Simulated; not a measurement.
## The IrCl3 monolayer between two gates

Wanted: Fermi level and gate voltage of the IrCl3 monolayer as it is charged.

Method: plane-wave DFT, PBE-D3(BJ), built-in PAW.

### 1. Starting point

The cell holds 8 atoms: 6 Cl and 2 Ir. Its edges and angles: a = 6.028 Å, b = 6.028 Å, c = 36.449 Å, α = 90.0°, β = 90.0°, γ = 120.0°. Vacuum lies along c.

### 2. Relaxing the slab

The starting cell is a guess, so the in-plane lattice and the atoms are relaxed first, with the slab cut off from its images along the normal.

input.yaml reads:

```yaml
crystal:
  lattice:
    - [6.02825, 0.0, 0.0]
    - [-3.014125, 5.2206176404, 0.0]
    - [0.0, 0.0, 36.448882002]
  atoms:
    - { symbol: Cl, position: [0.64, 0.0, 0.4622912714] }
    - { symbol: Cl, position: [0.0, 0.64, 0.4622912714] }
    - { symbol: Cl, position: [0.36, 0.36, 0.4622912714] }
    - { symbol: Ir, position: [0.3333333333, 0.6666666667, 0.5] }
    - { symbol: Ir, position: [0.6666666667, 0.3333333333, 0.5] }
    - { symbol: Cl, position: [0.36, 0.0, 0.5377087286] }
    - { symbol: Cl, position: [0.0, 0.36, 0.5377087286] }
    - { symbol: Cl, position: [0.64, 0.64, 0.5377087286] }
  periodic: [true, true, false]
kpoints:
  mp_grid: { grid: [6, 6, 1] }
hamiltonian:
  xc: pbe
  dispersion: d3bj
scf:
  occupations: { method: fermi_dirac, width: 0.05 }
  convergence: { dr2_threshold: 1.0e-09 }
relax:
  f_tol: 0.004
  max_steps: 90
  cell: {}
output:
  write_potential: true
  write_density: true
  volumetric_format: npy
```

Started as:

```
$ dft run input.yaml --threads 4 --pin off --max-ram 12288MiB --backend cpu --events-out ev --progress --plain --runs-dir out
```

Numbers of over 12 decimals in the logs are rounded to 6 here.

The log of the run:

```text
Warning: relax.cell: scf.convergence.dr2_threshold = 1e-9 eV is looser than the 4.92204731531e-10 eV advised for a relaxation that steers and ends on the stress (1e-10 eV for each atom of the cell: 8, times the square of relax.cell.stress_2d_tol = 0.05 N/m over 12.7 Å (the atoms' height at the walk's start and 5 Å past either face), 3.922e-2 GPa, over a crystal's default 0.05). What an SCF threshold leaves in a stress goes as its square root, and in the free energy as the threshold itself, and one threshold admits the most on a small cell: [figures from the program's tests cut] Set scf.convergence.dr2_threshold to 4.92204731531e-10 eV or tighter. [rest of the remark cut]
Engine: dft, aarch64-unknown-linux-gnu
Pseudopotentials: kind: paw
Pseudopotential: Cl, paw, valence charge 7, recommended cutoff 420 eV (normal), Cl.paw
Pseudopotential: Ir, paw, valence charge 17, recommended cutoff 420 eV (normal), Ir.paw
Functional definition: PBE
  parameter kappa = 0.804
  parameter beta = 0.066725
  exchange = pbe_x(kappa = kappa, mu = beta*pi^2/3)
  correlation = pbe_c(beta = beta)
Crystal: 8 atoms, lattice volume = 1147.090 Å³
Basis set: ecut = 420 eV, 22399 PW (Γ), exchange–correlation on 90×90×500 points (8 copies of the dense FFT grid, shifted against one another)
Bands: 46, of which v1, the nominal top of the filled ones, is band 38 counted from 1 (37 counted from 0)
Symmetry: 12 space group operations
Space group: P-31m (ITA 162), of the structure as read, at distance tolerance 1.0e-4 Å
k-points: 7 of 36
Non-local potential: Cl, projectors of the file, l = 0: 2, l = 1: 2, l = 2: 2
Non-local potential: Ir, projectors of the file, l = 0: 3, l = 1: 2, l = 2: 2, l = 3: 1
PAW form: soft (Blöchl's): semilocal exchange-correlation on the pseudo side does not see the compensation charge
PAW one-centre angular grid: Cl, 110 points (default); XC on 64 Gauss nodes
PAW one-centre angular grid: Ir, 590 points (default); XC on 64 Gauss nodes
Initial density: superposition of atomic densities (neutral atoms: chi_scale 0, normalization atom), corrected by the library's trained network
Initial wavefunctions: pseudopotential atomic-orbital guess
Functional: x = pbe(κ = 0.804, μ = 0.219515), c = pbe(β = 0.066725)
SCF iter   1: F=—  HF=-30352.951213 eV  |F-HF|=—  |Δ(HF+E_count)|=         —  Δρ=7.27e-4  dr2=4.96e-3  ethr=1.77e-3  ⟨swp⟩=13.6  Hψ=2011  notcnv=0
preconditioner: auto → Resta (q_TF=auto, 1.736 Å⁻¹)  ε∞=1.8  [insulator: Δε(μ)=1.979 eV  Ē_g=9.756 eV  σ=0.050 eV  W_gap=1.00  n_scr=110 (ndim 8)  ℏωp=8.5 eV  f_vac=0.820  D(μ)=0.00/eV (n_scr^D=0)  ε∞_Penn≈1.8  vacuum switching on, ρ_ref=6.9e-3 e/Å³]
SCF iter   2: F=—  HF=-30352.955771 eV  |F-HF|=—  |Δ(HF+E_count)|=   4.56e-3  Δρ=4.02e-4  dr2=1.51e-3  ethr=6.52e-6  ⟨swp⟩=4.4  Hψ=885  notcnv=0  defer=1
SCF iter   3: F=—  HF=-30352.957744 eV  |F-HF|=—  |Δ(HF+E_count)|=   1.97e-3  Δρ=2.27e-4  dr2=8.88e-4  ethr=1.98e-6  ⟨swp⟩=2.7  Hψ=720  notcnv=0
SCF iter   4: F=—  HF=-30352.958269 eV  |F-HF|=—  |Δ(HF+E_count)|=   5.25e-4  Δρ=3.83e-5  dr2=3.07e-5  ethr=1.17e-6  ⟨swp⟩=3.7  Hψ=591  notcnv=0
SCF iter   5: F=—  HF=-30352.958236 eV  |F-HF|=—  |Δ(HF+E_count)|=   3.30e-5  Δρ=1.49e-5  dr2=2.16e-6  ethr=4.03e-8  ⟨swp⟩=3.0  Hψ=684  notcnv=0
SCF iter   6: F=—  HF=-30352.958168 eV  |F-HF|=—  |Δ(HF+E_count)|=   6.74e-5  Δρ=4.70e-6  dr2=3.22e-7  ethr=2.85e-9  ⟨swp⟩=3.1  Hψ=626  notcnv=0
SCF iter   7: F=—  HF=-30352.958169 eV  |F-HF|=—  |Δ(HF+E_count)|=   4.83e-7  Δρ=1.42e-6  dr2=2.94e-8  ethr=4.24e-10  ⟨swp⟩=3.0  Hψ=602  notcnv=0
SCF iter   8: F=-30352.958169 eV  HF=-30352.958169 eV  |F-HF|=5.34e-9  |Δ(HF+E_count)|=   1.16e-7  Δρ=2.53e-7  dr2=5.01e-10  ethr=1.32e-12  ⟨swp⟩=9.0  Hψ=2822  notcnv=0
SCF 1 converged in 8 iterations: F = -30352.958169 eV  dr2 = 5.01e-10
  greatest PAW one-centre occupation: 1.000 electrons in one spin orbital (limit 2), on the Ir atom at site 4 (counted from 0), in its partial waves of l = 0
relax step   1: F+E_penalty+E_count = -30352.95816889 eV  Δ(F+E_penalty+E_count) = +0.000e0 eV  max|allowed force component| = 3.793e-1 eV/Å  Δτ_max = 0.0000 Å  P = -0.206 N/m  Ω = 1147.090 Å³  fix = [c, alpha, beta]  reactions: c +0.000 N/m  (8 SCF iters, accepted)
Crystal: 8 atoms, lattice volume = 1154.956 Å³
Basis set: ecut = 420 eV, 22519 PW (Γ), exchange–correlation on 90×90×500 points (8 copies of the dense FFT grid, shifted against one another)
Initial density: handed on by an earlier stage of this run
Initial wavefunctions: those handed on with the density
iter 1 solved again at ethr=1.78e-4 eV; its pass at ethr=3.10e-3 eV (dr2=1.35e-1 eV) is discarded
SCF iter   1: F=—  HF=-30353.052901 eV  |F-HF|=—  |Δ(HF+E_count)|=         —  Δρ=5.52e-3  dr2=1.35e-1  ethr=1.78e-4  ⟨swp⟩=2.9  Hψ=1736  notcnv=0
preconditioner: auto → Resta (q_TF=auto, 1.734 Å⁻¹)  ε∞=1.7  [insulator: Δε(μ)=2.067 eV  Ē_g=9.872 eV  σ=0.050 eV  W_gap=1.00  n_scr=110 (ndim 8)  ℏωp=8.5 eV  f_vac=0.827  D(μ)=0.00/eV (n_scr^D=0)  ε∞_Penn≈1.7  vacuum switching on, ρ_ref=7.1e-3 e/Å³]
SCF iter   2: F=—  HF=-30353.021315 eV  |F-HF|=—  |Δ(HF+E_count)|=   3.16e-2  Δρ=2.45e-3  dr2=2.62e-2  ethr=1.78e-4  ⟨swp⟩=3.0  Hψ=562  notcnv=0
SCF iter   3: F=—  HF=-30353.018756 eV  |F-HF|=—  |Δ(HF+E_count)|=   2.56e-3  Δρ=8.29e-4  dr2=1.31e-2  ethr=3.44e-5  ⟨swp⟩=4.0  Hψ=797  notcnv=0
SCF iter   4: F=—  HF=-30353.016386 eV  |F-HF|=—  |Δ(HF+E_count)|=   2.37e-3  Δρ=2.46e-4  dr2=9.66e-4  ethr=1.72e-5  ⟨swp⟩=2.3  Hψ=496  notcnv=0
SCF iter   5: F=—  HF=-30353.016277 eV  |F-HF|=—  |Δ(HF+E_count)|=   1.09e-4  Δρ=6.95e-5  dr2=3.72e-5  ethr=1.27e-6  ⟨swp⟩=3.1  Hψ=573  notcnv=0
SCF iter   6: F=—  HF=-30353.016265 eV  |F-HF|=—  |Δ(HF+E_count)|=   1.23e-5  Δρ=1.43e-5  dr2=1.73e-6  ethr=4.90e-8  ⟨swp⟩=3.0  Hψ=761  notcnv=0
SCF iter   7: F=—  HF=-30353.016194 eV  |F-HF|=—  |Δ(HF+E_count)|=   7.15e-5  Δρ=2.94e-6  dr2=5.66e-8  ethr=2.27e-9  ⟨swp⟩=3.1  Hψ=707  notcnv=0
SCF iter   8: F=—  HF=-30353.016194 eV  |F-HF|=—  |Δ(HF+E_count)|=   6.16e-8  Δρ=6.12e-7  dr2=4.19e-9  ethr=7.44e-11  ⟨swp⟩=2.6  Hψ=649  notcnv=0
SCF iter   9: F=-30353.016194 eV  HF=-30353.016194 eV  |F-HF|=1.96e-10  |Δ(HF+E_count)|=   4.89e-9  Δρ=1.01e-7  dr2=1.05e-10  ethr=1.32e-12  ⟨swp⟩=11.0  Hψ=2499  notcnv=0
SCF 2 converged in 9 iterations: F = -30353.016194 eV  dr2 = 1.05e-10
relax step   2: F+E_penalty+E_count = -30353.01619372 eV  Δ(F+E_penalty+E_count) = -5.802e-2 eV  max|allowed force component| = 2.597e-1 eV/Å  Δτ_max = 0.1472 Å  P = -0.052 N/m  Ω = 1154.956 Å³  energy of the carried Pulay correction = -1.273e-4 eV  fix = [c, alpha, beta]  reactions: c -0.000 N/m  (9 SCF iters, accepted)
[...]
SCF iter   6: F=—  HF=-30353.060620 eV  |F-HF|=—  |Δ(HF+E_count)|=   6.30e-5  Δρ=5.40e-6  dr2=2.81e-7  ethr=7.04e-9  ⟨swp⟩=3.3  Hψ=697  notcnv=0
SCF iter   7: F=—  HF=-30353.060620 eV  |F-HF|=—  |Δ(HF+E_count)|=   1.22e-7  Δρ=1.67e-6  dr2=1.76e-8  ethr=3.70e-10  ⟨swp⟩=2.7  Hψ=639  notcnv=0
SCF iter   8: F=—  HF=-30353.060620 eV  |F-HF|=—  |Δ(HF+E_count)|=   1.80e-8  Δρ=3.50e-7  dr2=1.27e-9  ethr=2.32e-11  ⟨swp⟩=2.7  Hψ=649  notcnv=0
SCF iter   9: F=-30353.060620 eV  HF=-30353.060620 eV  |F-HF|=1.96e-10  |Δ(HF+E_count)|=  4.58e-10  Δρ=5.54e-8  dr2=2.72e-11  ethr=1.32e-12  ⟨swp⟩=10.4  Hψ=2382  notcnv=0
SCF 3 converged in 9 iterations: F = -30353.060620 eV  dr2 = 2.72e-11
relax step   3: F+E_penalty+E_count = -30353.06061991 eV  Δ(F+E_penalty+E_count) = -4.443e-2 eV  max|allowed force component| = 3.488e-2 eV/Å  Δτ_max = 0.0642 Å  P = +0.093 N/m  Ω = 1160.976 Å³  energy of the carried Pulay correction = -2.242e-4 eV  fix = [c, alpha, beta]  reactions: c +0.000 N/m  (9 SCF iters, accepted)
[...]
relax step   4: F+E_penalty+E_count = -30353.06112155 eV  Δ(F+E_penalty+E_count) = -5.016e-4 eV  max|allowed force component| = 1.858e-3 eV/Å  Δτ_max = 0.0050 Å  P = +0.017 N/m  Ω = 1161.018 Å³  energy of the carried Pulay correction = -2.249e-4 eV  fix = [c, alpha, beta]  reactions: c +0.000 N/m  (7 SCF iters, accepted)
Initial wavefunctions: pseudopotential atomic-orbital guess (no wavefunctions were taken with the density)
iter 1 solved again at ethr=5.73e-7 eV; its pass at ethr=3.10e-3 eV (dr2=4.35e-4 eV) is discarded
SCF iter   1: F=—  HF=-30353.060247 eV  |F-HF|=—  |Δ(HF+E_count)|=         —  Δρ=2.30e-5  dr2=2.10e-7  ethr=5.73e-7  ⟨swp⟩=5.4  Hψ=3220  notcnv=0
eigensolver tolerance schedule: the retry pair's looser diagonalisation over-reported the residual by 2073.55 of it (diagonalisation noise at 0.62 of the residual, at the tolerance the schedule requests for it); recorded, not acted on — ethr = c·dr2/N_el stays at c = 1.0e-1
preconditioner: auto → Resta (q_TF=auto, 1.732 Å⁻¹)  ε∞=1.7  [insulator: Δε(μ)=2.081 eV  Ē_g=9.866 eV  σ=0.050 eV  W_gap=1.00  n_scr=110 (ndim 8)  ℏωp=8.4 eV  f_vac=0.825  D(μ)=0.00/eV (n_scr^D=0)  ε∞_Penn≈1.7  vacuum switching on, ρ_ref=7.1e-3 e/Å³]
SCF iter   2: F=—  HF=-30353.060895 eV  |F-HF|=—  |Δ(HF+E_count)|=   6.48e-4  Δρ=1.15e-5  dr2=4.76e-8  ethr=2.76e-10  ⟨swp⟩=4.3  Hψ=1049  notcnv=0
SCF iter   3: F=—  HF=-30353.061332 eV  |F-HF|=—  |Δ(HF+E_count)|=   4.37e-4  Δρ=8.12e-7  dr2=1.94e-9  ethr=6.27e-11  ⟨swp⟩=3.0  Hψ=703  notcnv=0
iter 4 met the thresholds in force, and the SCF goes on: an eigenvalue changes by 26.69 meV, over its tolerance of 1.09 meV (output.eigenvalues, Limitations)
SCF iter   4: F=-30353.061342 eV  HF=-30353.061341 eV  |F-HF|=9.77e-7  |Δ(HF+E_count)|=   8.93e-6  Δρ=2.40e-7  dr2=7.81e-10  ethr=1.32e-12  ⟨swp⟩=26.6  Hψ=3010  notcnv=0
iter 5 met the thresholds in force, and the SCF goes on: an eigenvalue changes by 16.28 meV, over its tolerance of 1.06 meV (output.eigenvalues, Limitations)
SCF iter   5: F=-30353.061342 eV  HF=-30353.061341 eV  |F-HF|=3.10e-7  |Δ(HF+E_count)|=   6.68e-7  Δρ=1.17e-7  dr2=1.65e-10  ethr=1.03e-12  ⟨swp⟩=11.0  Hψ=2225  notcnv=0
Mixer restart at iter 5: flushing history
SCF iter   6: F=-30353.061342 eV  HF=-30353.061342 eV  |F-HF|=1.62e-9  |Δ(HF+E_count)|=   3.10e-7  Δρ=2.61e-7  dr2=1.76e-9  ethr=1.00e-12  ⟨swp⟩=2.9  Hψ=636  notcnv=0  κ⁻¹=1.0e0(r=1)
SCF iter   7: F=-30353.061342 eV  HF=-30353.061342 eV  |F-HF|=4.37e-11  |Δ(HF+E_count)|=  3.93e-10  Δρ=1.39e-8  dr2=4.99e-12  ethr=1.00e-12  ⟨swp⟩=11.3  Hψ=2316  notcnv=0
SCF 5 converged in 7 iterations: F = -30353.061342 eV  dr2 = 4.99e-12
relax step   5: F+E_penalty+E_count = -30353.06134176 eV  Δ(F+E_penalty+E_count) = -2.202e-4 eV  max|allowed force component| = 1.854e-3 eV/Å  Δτ_max = 0.0000 Å  P = +0.017 N/m  Ω = 1161.018 Å³  fix = [c, alpha, beta]  reactions: c +0.000 N/m  stress off target by 1.69e-2 N/m on what of the cell is left free  SCF on the basis re-selected at this cell (its energy is not comparable with the rows above)  (7 SCF iters)
basis re-selected at this cell: Δ(F+E_penalty+E_count) = -2.202e-4 eV, ΔP = -0.000 N/m vs the last step (what re-selecting the basis moved, of the pressure what is left beyond the Pulay correction that the steps carried, after the strain that the cell walked since its last selection, with what the two solves' SCF thresholds leave and, on support functions, any second-order correction that the steps lacked; it is no m [...]
SCF converged after 7 iterations
an eigenvalue changed by more than its tolerance at an iteration that met the thresholds in force, so the SCF went on 2 times, its first undamped step at iteration 5: the last check found none over its tolerance
Free energy (F): -30353.061342 eV
Harris-Foulkes:  -30353.061342 eV  (|F-HF|=4.37e-11)
Internal energy: -30353.061342 eV  (E = F + TS)
E sigma→0 (E₀):  -30353.061342 eV
Fermi energy:    -5.109795 eV
--- Per-component energies (eV) ---
  E_band       = -1752.739905
  E_kinetic    = 2213.348300
  E_local      = -135062.352128  (includes V_loc(G=0)·N_el)
  E_nonlocal   = 318.185168
  E_hartree    = 66275.363336
  E_xc         = -1174.575303
  E_vxc        = -1326.892581  (∫ρ·V_xc dr)
  E_paw        = -22403.085080  (= ΣΔE_a)
  E_vpaw       = -445.756330  (= ΣTr[D̂ρ^β])
  E_aug_tail   = 0.000674  (compensation charges beyond the density's cutoff)
  E_ewald      = 59481.525802
  E_disp       = -1.472112  (pairwise vdW)
  E_smearing   = -0.000000  (= −TS)
  E_closure    = 0.000000  (closes the sum)
  Σ components = -30353.061342   (vs F -30353.061342, Δ=0.00e0)
--- Forces (eV/Å), atoms counted from 1 ---
  atom   1  Cl     0.00185388    -0.00000000     0.00032372
  atom   2  Cl    -0.00092694     0.00160551     0.00032372
  atom   3  Cl    -0.00092694    -0.00160551     0.00032372
  atom   4  Ir     0.00000000    -0.00000000    -0.00000000
  atom   5  Ir     0.00000000     0.00000000     0.00000000
  atom   6  Cl    -0.00185388     0.00000000    -0.00032372
  atom   7  Cl     0.00092694    -0.00160551    -0.00032372
  atom   8  Cl     0.00092694     0.00160551    -0.00032372
  max |Σ_I F_I| component: 3.47e-18 eV/Å
--- 2D stress c σ (N/m, compression-positive) ---
        0.016880       0.000000      -0.000000
       -0.000000       0.016880       0.000000
       -0.000000       0.000000       0.000000
  P = ½ c Tr σ = 0.0169 N/m
--- Band table (eV; the first three rows and the last of 7) ---
  k-point 0: bands = [... 34 lower, -6.8071, -6.5290, -6.2545, -6.2545, -3.9573, -3.9573, -3.7075, -3.7075, ... 4 higher]
  k-point 1: bands = [... 34 lower, -6.7133, -6.4347, -6.2788, -6.2481, -3.9742, -3.9535, -3.8337, -3.7253, ... 4 higher]
  k-point 2: bands = [... 34 lower, -6.6984, -6.3507, -6.2361, -6.1823, -4.0191, -3.9875, -3.8779, -3.7883, ... 4 higher]
  k-point 6: bands = [... 34 lower, -6.7407, -6.4368, -6.2087, -6.2087, -4.0210, -3.9216, -3.9216, -3.6962, ... 4 higher]
  ° read free of the cell's end (the report's vacuum.weakly_bound_levels)
--- Relaxed structure (4 steps of the walk, 4 accepted, 1 SCFs on fresh bases) ---
  F+E_penalty+E_count = -30353.06134176 eV   max|allowed force component| = 1.854e-3 eV/Å   (the final SCF, on the basis selected at the relaxed cell)
  cell:  # Å, volume = 1161.0179 Å³
    - [6.064738, 0.0, 0]
    - [-3.032369, 5.252217, 0]
    - [0, 0, 36.448882002]
  atoms:
    - { symbol: Cl, position: [0.648808, -3.5305088788126093e-19, 0.464357] }
    - { symbol: Cl, position: [0, 0.648808, 0.464357] }
    - { symbol: Cl, position: [0.351192, 0.351192, 0.464357] }
    - { symbol: Ir, position: [0.333333, 0.666667, 0.500000] }
    - { symbol: Ir, position: [0.666667, 0.333333, 0.500000] }
    - { symbol: Cl, position: [0.351192, -3.5305088788126093e-19, 0.535643] }
    - { symbol: Cl, position: [-5.551115123125783e-17, 0.351192, 0.535643] }
    - { symbol: Cl, position: [0.648808, 0.648808, 0.535643] }
```

It took 50 s on 4 threads of Arm Neoverse V1, shared host; peak memory 1.9 GiB; 3.2 min of CPU time.

Step by step:

```csv
step,energy less that of the first step (eV),largest force component (eV/Å),volume (Å³)
1,0.0000,0.3793,1147.09
2,-0.0580,0.2597,1154.96
3,-0.1025,0.0349,1160.98
4,-0.1030,0.0019,1161.02
5*,-0.1032,0.0019,1161.02
```

Relaxation steps marked * repeat the geometry before them on a plane-wave basis chosen anew for their cell, so energy and pressure can jump there.

Forces are held to the 12 operations that the run works with; a distortion that breaks them can't arise in this run.

| cell as run | before | after | change |
| --- | --- | --- | --- |
| a (Å) | 6.028 | 6.065 | +0.6 % |
| b (Å) | 6.028 | 6.065 | +0.6 % |

The atoms that moved most (Å, along periodic axes as changes of fractional coordinates times the final cell, across vacuum about the mean position):

```csv
atom,dx,dy,dz,length
Cl1,0.053,0.000,0.075,0.092
Cl2,-0.027,0.046,0.075,0.092
Cl3,-0.027,-0.046,0.075,0.092
Cl8,0.027,0.046,-0.075,0.092
Cl7,0.027,-0.046,-0.075,0.092
Cl6,-0.053,0.000,-0.075,0.092
```

Numbers from this step:

```
gap on the k-mesh : 2.081 eV
```

The lattice constant a goes from 6.028 to 6.065 Å.

[end of part 1 of 4]

[Logs are printed without paths, hosts, clocks, repeated set-up lines and the standing remarks that a program may print on its own settings, such as how far it seeks lower states.]

[Hosts, paths, dates, database ids (printed as entryN), source tags and the programs' standing remarks are cut or masked in the printed files.]

[Maps of the electrostatic potential energy from the program leave out the sawtooth potential of an applied field or a dipole correction, so their vacuum need not be flat; planar profiles and work functions include it.]
